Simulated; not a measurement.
# CO on Ir(100): change of the work function, part 4 of 5

Wanted: Δφ(θ) for CO/Ir(100), starting from the hollow site.

Plane-wave DFT, PBE, built-in PAW.

So far, work function, upper face (eV): step 2 (the clean slab) 5.56; step 3 (38 atoms, coverage 0.111 ML, cell 3x3) 6.00; step 4 (18 atoms, coverage 0.25 ML, cell 2x2) 6.47; step 5 (20 atoms, coverage 0.5 ML, cell 2x2) 7.01.

**6. The covered slab, k-mesh 11×11×1, coverage 1 ML**

System of this step: CO/Ir(100). The cell holds 6 atoms: 4 Ir, 1 C and 1 O. Cell: a = 2.715 Å, b = 2.715 Å, c = 25.915 Å, α = 90.0°, β = 90.0°, γ = 90.0°. Vacuum lies along c.

Another coverage, to see how the dipoles act on each other as their distance changes.

input.yaml

```yaml
crystal:
  lattice:
    - [2.7152900398, 0.0, 0.0]
    - [0.0, 2.7152900398, 0.0]
    - [0.0, 0.0, 25.9146726501]
  atoms:
    - { symbol: Ir, position: [0.5, 0.5, 0.3472936016] }
    - { symbol: Ir, position: [0.0, 0.0, 0.4213829033] }
    - { symbol: Ir, position: [0.5, 0.5, 0.4973079251] }
    - { symbol: Ir, position: [0.0, 0.0, 0.5689242318] }
    - { symbol: C, position: [0.5, 0.5, 0.6079441119] }
    - { symbol: O, position: [0.5, 0.5, 0.6527063984] }
kpoints:
  mp_grid: { grid: [11, 11, 1] }
hamiltonian:
  xc: pbe
scf:
  occupations: { method: fermi_dirac, width: 0.1 }
  convergence: { dr2_threshold: 1.0e-08 }
efield:
  axis: 3
  dipole_correction: true
  ramp_position: 0.97
  ramp_width: 0.06
relax:
  f_tol: 0.02
  max_steps: 60
  constraints: [{ sites: [0, 1] }]
output:
  bader: true
  write_potential: true
  write_density: true
  volumetric_format: npy
```

Command:

```bash
$ dft run input.yaml --threads 4 --pin off --max-ram 12288MiB --backend cpu --events-out ev --progress --plain --runs-dir out
```

Numbers of over 12 decimals in the logs are rounded to 6 here.

The log of the run:

```text
[...]
Crystal: 6 atoms, lattice volume = 191.064 Å³
Basis set: ecut = 420 eV, 3827 PW (Γ), exchange–correlation on 40×40×360 points (8 copies of the dense FFT grid, shifted against one another)
Bands: 47, of which v1, the nominal top of the filled ones, is band 39 counted from 1 (38 counted from 0)
Symmetry: 8 space group operations
[...]
- { symbol: C, position: [0.500000, 0.500000, 0.621153] }
    - { symbol: O, position: [0.500000, 0.500000, 0.666802] }
--- Bader charges: 6 sites ---
  site symbol  charge [e]  shift [e]
     0     Ir     -0.0690     0.0000
     1     Ir      0.0890     0.0000
     2     Ir      0.0031     0.0000
     3     Ir      0.2266     0.0018
     4      C      0.7373     0.0026
     5      O     -0.9870     0.0045
  estimated error of the sums over rays = 5.1e-4 e
[key lines of the parts left out:]
SCF converged after 5 iterations
Free energy (F): -48556.024207 eV
Fermi energy:    4.175955 eV
Dipole field:    D = -0.077441 V/Å  (p = -0.081769 e·Å, saw-weighted, corrected)
Work function:   Φ+ = 7.4748 eV   Φ− = 5.4679 eV
```

It took 48 s on 4 threads of Arm Neoverse V1, shared host; peak memory 0.55 GiB.

Step by step:

| step | energy less that of the first step (eV) | largest force component (eV/Å) |
| --- | --- | --- |
| 1 | 0.0000 | 3.7917 |
| 2 | -0.4784 | 1.2854 |
| 3 | -0.6163 | 0.6594 |
| 4 | -0.6394 | 0.4768 |
| 5 | -0.6414 | 0.0255 |
| 6 | -0.6414 | 0.0003 |

Forces are held to the 8 operations that the run works with; a distortion that breaks them can't arise in this run.

The atoms that moved most (Å):

| atom | dx | dy | dz | length |
| --- | --- | --- | --- | --- |
| O6 | 0.000 | 0.000 | 0.365 | 0.365 |
| C5 | 0.000 | 0.000 | 0.342 | 0.342 |
| Ir4 | 0.000 | 0.000 | 0.127 | 0.127 |
| Ir3 | 0.000 | 0.000 | -0.062 | 0.062 |

The relaxed structure:

```cif
data_structure
_symmetry_space_group_name_H-M 'P 1'
_symmetry_Int_Tables_number 1
_cell_length_a 2.7153
_cell_length_b 2.7153
_cell_length_c 25.9147
_cell_angle_alpha 90.000
_cell_angle_beta 90.000
_cell_angle_gamma 90.000
_cell_volume 191.06
loop_
_atom_site_label
_atom_site_type_symbol
_atom_site_fract_x
_atom_site_fract_y
_atom_site_fract_z
_atom_site_occupancy
Ir1 Ir 0.50000 0.50000 0.34729 1
Ir2 Ir 0.00000 0.00000 0.42138 1
Ir3 Ir 0.50000 0.50000 0.49492 1
Ir4 Ir 0.00000 0.00000 0.57381 1
C5 C 0.50000 0.50000 0.62115 1
O6 O 0.50000 0.50000 0.66680 1
```

Running mean over 1.92 Å of the planar mean; the ramp of the sawtooth is left out. The electron's electrostatic potential energy less the Fermi level by z:

| z (Å) | electron's electrostatic potential energy less the Fermi level (eV) |
| --- | --- |
| 3.5 | 5.47 |
| 4.0 | 5.47 |
| 4.5 | 5.47 |
| 5.0 | 5.46 |
| 5.5 | 5.45 |
| 6.0 | 5.42 |
| 6.5 | 5.26 |
| 7.0 | 4.65 |
| 7.5 | 2.18 |
| 8.0 | -3.54 |
| 8.5 | -9.54 |
| 9.0 | -12.3 |
| 9.5 | -13.0 |
| 10.0 | -13.2 |
| 10.5 | -13.4 |
| 11.0 | -13.6 |
| 11.5 | -13.7 |
| 12.0 | -13.7 |
| 12.5 | -13.5 |
| 13.0 | -13.0 |
| 13.5 | -12.2 |
| 14.0 | -12.1 |
| 14.5 | -13.1 |
| 15.0 | -14.8 |
| 15.5 | -14.1 |
| 16.0 | -9.44 |
| 16.5 | -6.03 |
| 17.0 | -2.81 |
| 17.5 | 0.898 |
| 18.0 | 3.38 |
| 18.5 | 6.12 |
| 19.0 | 7.32 |
| 19.5 | 7.45 |
| 20.0 | 7.47 |
| 20.5 | 7.47 |
| 21.0 | 7.47 |
| 21.5 | 7.47 |
| 22.0 | 7.47 |
| 22.5 | 7.47 |

The relaxation took 6 steps and lowered the energy by 0.64 eV; the largest force on the free atoms ends at 2.8e-4 eV/Å.

The covered face has 7.47 eV, +1.91 eV against the clean one; the bare back face has moved by -0.11 eV, a measure of how thin the slab is.

**7. Work function against coverage**

This step: plane-wave DFT, PBE, built-in PAW; work function against coverage.

The runs are now put side by side.

Numbers from this step:

```
work function of the clean face     : 5.562 eV
largest change of the work function : 1.913 eV
```

The work function of the covered face by coverage:

| coverage (adsorbates/nm²) | work function of the covered face (eV) |
| --- | --- |
| 0.00 | 5.56 |
| 1.51 | 6.00 |
| 3.39 | 6.47 |
| 6.78 | 7.01 |
| 13.56 | 7.47 |

The dipole per adsorbate comes from the change of the cell's dipole. Coverage, by row:

| coverage (1/nm²) | coverage (ML) | work function (eV) | change (eV) | dipole per adsorbate, positive end outwards (debye) | mean height of the added atoms over the highest substrate atom (Å) |
| --- | --- | --- | --- | --- | --- |
| 1.507 | 0.1111 | 6.004 | 0.442 | -0.799 | 1.841 |
| 3.391 | 0.25 | 6.467 | 0.9044 | -0.715 | 1.852 |
| 6.782 | 0.5 | 7.012 | 1.45 | -0.582 | 1.861 |
| 13.56 | 1 | 7.475 | 1.913 | -0.395 | 1.818 |

**8. The slab at 0.25 ML, atoms frozen**

This step: plane-wave DFT, PBE, built-in PAW.

System of this step: CO/Ir(100). The cell holds 18 atoms: 16 Ir, 1 C and 1 O. Its edges and angles: a = 5.431 Å, b = 5.431 Å, c = 25.915 Å, α = 90.0°, β = 90.0°, γ = 90.0°. Vacuum lies along c.

To see where the charge goes, the covered slab, the bare substrate and the adsorbate layer are each run at the same frozen positions and on the same grid.

input.yaml

```yaml
crystal:
  lattice:
    - [5.4305800796, 0.0, 0.0]
    - [0.0, 5.4305800796, 0.0]
    - [0.0, 0.0, 25.9146726501]
  atoms:
    - { symbol: Ir, position: [0.25, 0.25, 0.3472936016] }
    - { symbol: Ir, position: [0.0, 0.0, 0.4213829033] }
    - { symbol: Ir, position: [0.25, 0.25, 0.4957386099] }
    - { symbol: Ir, position: [0.0020088999, 0.0020088999, 0.5697655666] }
    - { symbol: Ir, position: [0.25, 0.75, 0.3472936016] }
    - { symbol: Ir, position: [0.0, 0.5, 0.4213829033] }
    - { symbol: Ir, position: [0.25, 0.75, 0.4969613557] }
    - { symbol: Ir, position: [0.0020088999, 0.4979911001, 0.5697655666] }
    - { symbol: Ir, position: [0.75, 0.25, 0.3472936016] }
    - { symbol: Ir, position: [0.5, 0.0, 0.4213829033] }
    - { symbol: Ir, position: [0.75, 0.25, 0.4969613557] }
    - { symbol: Ir, position: [0.4979911001, 0.0020088999, 0.5697655666] }
    - { symbol: Ir, position: [0.75, 0.75, 0.3472936016] }
    - { symbol: Ir, position: [0.5, 0.5, 0.4213829033] }
    - { symbol: Ir, position: [0.75, 0.75, 0.4975759301] }
    - { symbol: Ir, position: [0.4979911001, 0.4979911001, 0.5697655666] }
    - { symbol: C, position: [0.25, 0.25, 0.6180940232] }
    - { symbol: O, position: [0.25, 0.25, 0.6643986802] }
kpoints:
  mp_grid: { grid: [6, 6, 1] }
hamiltonian:
  xc: pbe
scf:
  occupations: { method: fermi_dirac, width: 0.1 }
  convergence: { dr2_threshold: 1.0e-08 }
efield:
  axis: 3
  dipole_correction: true
  ramp_position: 0.97
  ramp_width: 0.06
output:
  write_potential: true
  write_density: true
  volumetric_format: npy
```

The log of the run:

```text
[...]
Crystal: 18 atoms, lattice volume = 764.255 Å³
Basis set: ecut = 420 eV, 14899 PW (Γ)
Bands: 170, of which v1, the nominal top of the filled ones, is band 141 counted from 1 (140 counted from 0)
Symmetry: 8 space group operations
[...]
k-points: 10 of 36
[...]
SCF iter   1: F=—  HF=-191772.740229 eV  |F-HF|=—  |Δ(HF+E_count)|=         —  Δρ=6.56e-3  dr2=1.72e0  ethr=1.77e-3  p=-0.209 e·Å  D=-4.95e-2 V/Å  ΔV_dip=1.28 eV  dr2_dipole=7.09e-2  V_vac-E_F(+/−)=6.50/5.21 eV  ⟨swp⟩=9.5  Hψ=7700  notcnv=0  defer=39
[...]
SCF iter  10: F=-191772.684697 eV  HF=-191772.684697 eV  |F-HF|=1.04e-8  |Δ(HF+E_count)|=   6.53e-8  Δρ=7.80e-7  dr2=7.81e-9  ethr=3.55e-12  p=-0.147 e·Å  D=-3.49e-2 V/Å  ΔV_dip=0.90 eV  dr2_dipole=6.72e-11  V_vac-E_F(+/−)=6.47/5.56 eV  ⟨swp⟩=17.2  Hψ=5603  notcnv=0
SCF 1 converged in 10 iterations: F = -191772.684697 eV  dr2 = 7.81e-9
[...]
SCF converged after 10 iterations
Free energy (F): -191772.684697 eV
[...]
Internal energy: -191771.955846 eV  (E = F + TS)
E sigma→0 (E₀):  -191772.320271 eV
Entropy (-TS):   -0.728851 eV (-40.492 meV/atom)
Fermi energy:    3.649475 eV
Dipole field:    D = -0.034859 V/Å  (p = -0.147230 e·Å, saw-weighted, corrected)
Work function:   Φ+ = 6.4669 eV   Φ− = 5.5635 eV
[...]
--- Band table (eV; the first three rows and the last of 10) ---
  k-point 0: bands = [... 137 lower, 3.6220, 4.0787, 4.1311, 4.2954, 4.3745, 4.3745, 4.3819, 4.3931, ... 25 higher]
  k-point 1: bands = [... 137 lower, 3.8924, 3.9291, 3.9592, 4.0466, 4.0611, 4.0995, 4.1217, 4.2483, ... 25 higher]
  k-point 2: bands = [... 137 lower, 3.4570, 3.4856, 3.6734, 3.7111, 3.8245, 3.8584, 3.9700, 4.0852, ... 25 higher]
  k-point 9: bands = [... 137 lower, 2.4603, 2.4603, 2.4931, 3.1600, 3.1600, 3.2777, 3.2905, 3.3096, ... 25 higher]
```

The job ended after 64 s (4 threads; peak memory 3.1 GiB).

Reading the cycles: dr2 is the Hartree energy of the density residual (eV), the measure of convergence; HF is the Harris–Foulkes estimate of the energy, which meets the free energy F at convergence.

This step gave:

- energy at zero smearing: -191772.3203 eV
- work function, upper face: 6.467 eV
- work function, lower face: 5.563 eV
- dipole along the normal: -0.1472 e·Å
- step between the vacuum levels: 0.9034 eV

The work function of the upper face is 6.47 eV.

**9. The substrate of the 0.25 ML cell alone**

System of this step: CO/Ir(100), substrate alone, atoms held. The cell holds 16 atoms: 16 Ir. Its edges and angles: a = 5.431 Å, b = 5.431 Å, c = 25.915 Å, α = 90.0°, β = 90.0°, γ = 90.0°. Vacuum lies along c.

The second part, atoms unmoved.

Changes to input.yaml since step 8:

```diff
@@ -22,4 +22,2 @@
     - { symbol: Ir, position: [0.4979911001, 0.4979911001, 0.5697655666] }
-    - { symbol: C, position: [0.25, 0.25, 0.6180940232] }
-    - { symbol: O, position: [0.25, 0.25, 0.6643986802] }
 kpoints:
```

The log of the run:

```text
[...]
Crystal: 16 atoms, lattice volume = 764.255 Å³
Basis set: ecut = 420 eV, 14899 PW (Γ)
Bands: 164, of which v1, the nominal top of the filled ones, is band 136 counted from 1 (135 counted from 0)
Symmetry: 8 space group operations
[...]
k-points: 10 of 36
[...]
SCF iter   1: F=—  HF=-190954.434026 eV  |F-HF|=—  |Δ(HF+E_count)|=         —  Δρ=6.25e-3  dr2=2.06e0  ethr=1.77e-3  p=0.005 e·Å  D=1.10e-3 V/Å  ΔV_dip=-0.03 eV  dr2_dipole=2.32e-3  V_vac-E_F(+/−)=5.12/5.15 eV  ⟨swp⟩=7.7  Hψ=7004  notcnv=0  defer=26
[...]
SCF iter  10: F=-190954.353566 eV  HF=-190954.353566 eV  |F-HF|=2.85e-9  |Δ(HF+E_count)|=   3.78e-8  Δρ=5.66e-7  dr2=3.97e-9  ethr=3.68e-12  p=0.001 e·Å  D=2.64e-4 V/Å  ΔV_dip=-0.01 eV  dr2_dipole=1.18e-13  V_vac-E_F(+/−)=5.54/5.55 eV  ⟨swp⟩=19.1  Hψ=4935  notcnv=0
SCF 1 converged in 10 iterations: F = -190954.353566 eV  dr2 = 3.97e-9
[...]
SCF converged after 10 iterations
Free energy (F): -190954.353566 eV
[...]
Internal energy: -190953.585362 eV  (E = F + TS)
E sigma→0 (E₀):  -190953.969464 eV
Entropy (-TS):   -0.768204 eV (-48.013 meV/atom)
Fermi energy:    3.701306 eV
Dipole field:    D = 0.000264 V/Å  (p = 0.001116 e·Å, saw-weighted, corrected)
Work function:   Φ+ = 5.5447 eV   Φ− = 5.5516 eV
[...]
--- Band table (eV; the first three rows and the last of 10) ---
  k-point 0: bands = [... 132 lower, 3.8077, 3.8077, 4.2115, 4.2165, 4.4669, 4.4669, 4.4760, 4.4785, ... 24 higher]
  k-point 1: bands = [... 132 lower, 3.8859, 4.0126, 4.0635, 4.0687, 4.1791, 4.1824, 4.1967, 4.2660, ... 24 higher]
  k-point 2: bands = [... 132 lower, 3.4864, 3.5714, 3.5946, 3.7512, 3.9271, 3.9353, 3.9427, 4.1918, ... 24 higher]
  k-point 9: bands = [... 132 lower, 2.5151, 2.5350, 2.5350, 2.5573, 3.3591, 3.3653, 3.3653, 3.3928, ... 24 higher]
```

Run time: 60 s. Hardware: 4 threads; peak memory 2.9 GiB.

Numbers from this step:

```yaml
energy_at_zero_smearing: -190953.9695 eV
work_function_upper_face: 5.545 eV
dipole_along_the_normal: 0.001116 e·Å
```

The work function of the upper face is 5.54 eV.

(Part 4 of 5 ends here.)

[Logs are printed without paths, hosts, clocks, repeated set-up lines and the standing remarks that a program may print on its own settings, such as how far it seeks lower states.]

[Hosts, paths, dates, database ids (printed as entryN), source tags and the programs' standing remarks are cut or masked in the printed files.]

[Maps of the electrostatic potential energy from the program leave out the sawtooth potential of an applied field or a dipole correction, so their vacuum need not be flat; planar profiles and work functions include it.]
